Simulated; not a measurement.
Computed results, one entry a study.

## A hypothetical structure for Sc6S

Symmetry: P-31m, No. 162, trigonal system. The conventional cell has a = 5.911 Å, b = 5.911 Å, c = 5.468 Å, α = 90.00°, β = 90.00°, γ = 120.00°. Sc has 1 S at 2.49 Å nearest. Nearest to S lie 6 Sc at 2.49 Å. Farther neighbours and most contacts between anions are not listed.

```xyz
7
Lattice="5.9107 0.0000 0.0000 -2.9553 5.1188 0.0000 0.0000 0.0000 5.4679" Properties=species:S:1:pos:R:3 pbc="T T T"
Sc    1.0287    1.7818    4.0691
Sc    3.8532    0.0000    4.0691
Sc   -1.9266    3.3370    4.0691
Sc    1.9266    3.3370    1.3987
Sc   -1.0287    1.7818    1.3987
Sc    2.0575    0.0000    1.3987
S     0.0000    0.0000    0.0000
```

- method: DFT, PBE, plane-wave PAW, files of the set soft_1, scalar-relativistic, no spin, cell and ions relaxed at zero pressure; PAW set soft_1 (and 1 further level or step)
- program: unnamed code
- settings of one run: cutoff 420 eV, 5×5×5 k-mesh, Fermi-Dirac occupations, smearing width 0.05 eV, PAW set soft 1
- cost: 2 runs, 20 s in all on 4 threads of AMD EPYC 7B13 (Zen 3), shared host (the runs of this entry)
- notes: Bands cross the Fermi level, so it is a metal or semimetal at this level. Semilocal functionals can close a small real gap, so this isn’t settled for compounds with anions.
- space group, relaxed: P-31m
- conventional cell: a = 5.911, b = 5.911, c = 5.468 Å; α = 90.0°, β = 90.0°, γ = 120.0°
- volume per atom: 23.63 Å³ (guess 22.81)

Sc6S relaxes to P-31m with a = 5.911, b = 5.911 and c = 5.468 Å. The guessed volume was 3 % too small.

## Be3N: relaxing a made-up structure

Symmetry: R-3c, No. 167, trigonal system. Conventional cell: a = 4.213 Å, b = 4.213 Å, c = 11.832 Å, α = 90.00°, β = 90.00°, γ = 120.00°. N has 6 Be at 1.73 Å nearest. Nearest to Be lie 2 N at 1.73 Å. Farther neighbours and most contacts between anions are not listed.

```
N Be
1.0
     2.10652    1.21620    3.94384
    -2.10652    1.21620    3.94384
     0.00000   -2.43241    3.94384
N Be
2 6
Direct
  0.50000 0.50000 0.50000
  0.00000 0.00000 0.00000
  0.07569 0.75000 0.42431
  0.75000 0.42431 0.07569
  0.42431 0.07569 0.75000
  0.92431 0.25000 0.57569
  0.25000 0.57569 0.92431
  0.57569 0.92431 0.25000
```

- method: DFT, PBEsol, plane-wave PAW, files of the set soft_1, scalar-relativistic, no spin, cell and ions relaxed at zero pressure; PAW set soft_1 (and 1 further level or step)
- program: unnamed code
- settings of one run: cutoff 420 eV, 7×7×7 k-mesh, Fermi-Dirac occupations, smearing width 0.05 eV, PAW set soft 1
- cost: 2 runs, 9.8 s in all on 4 threads of AMD EPYC 7B13 (Zen 3), shared host (the runs of this entry)
- notes: Bands cross the Fermi level, so it is a metal or semimetal at this level.
- space group, relaxed: R-3c
- conventional cell: a = 4.213, b = 4.213, c = 11.832 Å; α = 90.0°, β = 90.0°, γ = 120.0°
- volume per atom: 7.58 Å³ (guess 8.46)

Be3N relaxes to R-3c with a = 4.213, b = 4.213 and c = 11.832 Å. The guessed volume was 12 % too large.

[Logs are printed without paths, hosts, clocks, repeated set-up lines and the standing remarks that a program may print on its own settings, such as how far it seeks lower states.]

[Hosts, paths, dates, database ids (printed as entryN), source tags and the programs' standing remarks are cut or masked in the printed files.]
